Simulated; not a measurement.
## k-point convergence of GW for ZrSe2 (2H monolayer)

How dense a mesh does GW need for ZrSe2 (2H monolayer), and how does the time grow?

Calculated with an electronic-structure code; G0W0 on PBE, plane waves, PAW; PAW set soft_1.

This is a report of a sequence of runs, with most program output left out.

## Step 1: The structure

The cell holds 3 atoms: 1 Zr and 2 Se. Cell: a = 3.706 Å, b = 3.706 Å, c = 29.900 Å, α = 90.0°, β = 90.0°, γ = 120.0°. Vacuum lies along c.

The structure was relaxed with PBE. The runs that relaxed it are not among those shown. The Coulomb interaction is cut off across the vacuum.

## Step 2: The 3×3×1 mesh

Now the one-shot GW correction: screening in the RPA, then the self-energy of the levels asked for. This step takes PAW set soft_1 files.

input.yaml

```yaml
crystal:
  lattice:
    - [3.706453634, 0.0, 0.0]
    - [-1.853226817, 3.209883005, 0.0]
    - [0.0, 0.0, 29.9]
  atoms:
    - { symbol: Zr, position: [0.3333333333, 0.6666666667, 0.5] }
    - { symbol: Se, position: [0.6666666667, 0.3333333333, 0.5564375631] }
    - { symbol: Se, position: [0.6666666667, 0.3333333333, 0.4435624369] }
  periodic: [true, true, false]
kpoints:
  mp_grid: { grid: [3, 3, 1] }
hamiltonian:
  xc: pbe
  pseudopotentials: { kind: paw, paw: { folder: soft_1 } }
scf:
  occupations: { method: fixed }
gw:
  n_empty_bands: 320
  ecut_chi: 54.0
  qp_bands: [v2, c2]
  qp_kpoints: band_edges
  screening: { model: contour_deformation }
```

On the command line:

```console
$ dft run input.yaml --threads 4 --pin off --max-ram 17510MiB --backend cpu --events-out ev --progress --plain --runs-dir out
```

The job ended after 29 s (4 threads of Arm Neoverse V2, shared host; peak memory 2.3 GiB).

This step gave:

* bands summed: 342
* plane waves in the screening matrix: 311
* q-points in the mesh: 9
* G0W0 gap on the mesh: 1.787 eV
* k of the valence top: 0, 0, 0
* k of the conduction bottom: 0, 0.3333, 0
* starting gap on the mesh: 1.145 eV
* Z at the valence top: 0.6805
* Z at the conduction bottom: 0.6891
* least direct G0W0 gap on the computed points: 1.978 eV

The gap on the mesh goes from 1.14 eV to 1.79 eV, a correction of +0.64 eV. Between the two edge states, bare exchange in place of the xc potential would open the gap by 6.81 eV, and correlation takes back 6.17 eV.

## Step 3: The 6×6×1 mesh

A second mesh at equal bands and cutoff isolates the sampling error.

Changes to input.yaml since step 2:

```diff
@@ -11,3 +11,3 @@
 kpoints:
-  mp_grid: { grid: [3, 3, 1] }
+  mp_grid: { grid: [6, 6, 1] }
 hamiltonian:
```

It took 2 min on 4 threads; peak memory 3.1 GiB; 7.6 min of CPU time.

Numbers from this step:

| Quantity | Value |
| --- | --- |
| bands summed | 342 |
| plane waves in the screening matrix | 311 |
| q-points in the mesh | 36 |
| G0W0 gap on the mesh | 1.854 eV |
| k of the valence top | 0.1667, 0.1667, 0 |
| k of the conduction bottom | 0, -0.5, 0 |
| starting gap on the mesh | 0.9092 eV |
| Z at the valence top | 0.6979 |
| Z at the conduction bottom | 0.7079 |
| least direct G0W0 gap on the computed points | 2.146 eV |

Against the run with 3×3×1 mesh, 320 empty bands, screening to 54 eV, PAW set soft_1 files, the gap moves by +0.07 eV, while the start moved by −0.24 eV. A band edge is found at another k point on this mesh.

## Step 4: The 9×9×1 mesh

Changes to input.yaml since step 3:

```diff
@@ -11,3 +11,3 @@
 kpoints:
-  mp_grid: { grid: [6, 6, 1] }
+  mp_grid: { grid: [9, 9, 1] }
 hamiltonian:
```

It took 7.1 min on 4 threads; peak memory 2.9 GiB.

Numbers from this step:

- bands summed: 342
- plane waves in the screening matrix: 311
- G0W0 gap on the mesh: 1.825 eV
- k of the valence top: 0.1111, 0.1111, 0
- k of the conduction bottom: 0, 0.4444, 0
- starting gap on the mesh: 0.8244 eV
- least direct G0W0 gap on the computed points: 2.185 eV

Against the run with 6×6×1 mesh, 320 empty bands, screening to 54 eV, PAW set soft_1 files, the gap moves by −0.03 eV, while the start moved by −0.08 eV. A band edge is found at another k point on this mesh.

## Step 5: The meshes together

Times are wall times on 4 threads of Arm Neoverse V2, shared host, good to a factor of about two.

```
 mesh  points  irreducible  start (eV)  G0W0 (eV)  shift (eV)  mean of 1 + 4πα/V (set by the cell height)     time
3×3×1       9            3       1.145      1.787      +0.643                                        2.88     29 s
6×6×1      36            7       0.909      1.854      +0.945                                        2.60    2 min
9×9×1      81           12       0.824      1.825      +1.001                                        2.50  7.1 min
```

## Step 6: What came out

| Quantity | Value |
| --- | --- |
| 3×3×1 | 1.787 eV (shift +0.643) |
| 6×6×1 | 1.854 eV (shift +0.945) |
| 9×9×1 | 1.825 eV (shift +1.001) |
| settings | PBE start, 320 empty bands, 54 eV |

In words: The shift is +0.64 eV on 3×3×1 and +1.00 eV on 9×9×1. On 9×9×1 the edges lie at (0.111, 0.111, 0.000) and (0.000, 0.444, 0.000), on 6×6×1 at (0.167, 0.167, 0.000) and (0.000, 0.500, 0.000), so these two shifts belong to different pairs of states. The mean of 1 + 4πα/V (set by the cell height) ranges from 2.50 to 2.88 and ends at 2.50; the coarsest mesh overstates it. The starting gap changes too, by 0.32 eV, since the meshes hold different points and converge the density differently. From 9 to 81 points the time grows 14-fold. Bands and cutoff are modest here, so the values stand off the basis limit. The mesh in the plane is coarse for a sheet; gap and any exciton binding can still move on denser ones. The many-body steps are scalar-relativistic: spin-orbit coupling is not in them.

[Paths, hosts, dates, memory and timing lines, banners, echoed tables and standing remarks are left out of the program output.]

[Logs are printed without paths, hosts, clocks, repeated set-up lines and the standing remarks that a program may print on its own settings, such as how far it seeks lower states.]

[Runs of the session that timed out or met a known fault of the program may be left out.]

[Cells called generated may have been cut or substituted from an entry of the Crystallography Open Database or the Materials Project.]

[Hosts, paths, dates, database ids (printed as entryN), source tags and the programs' standing remarks are cut or masked in the printed files.]
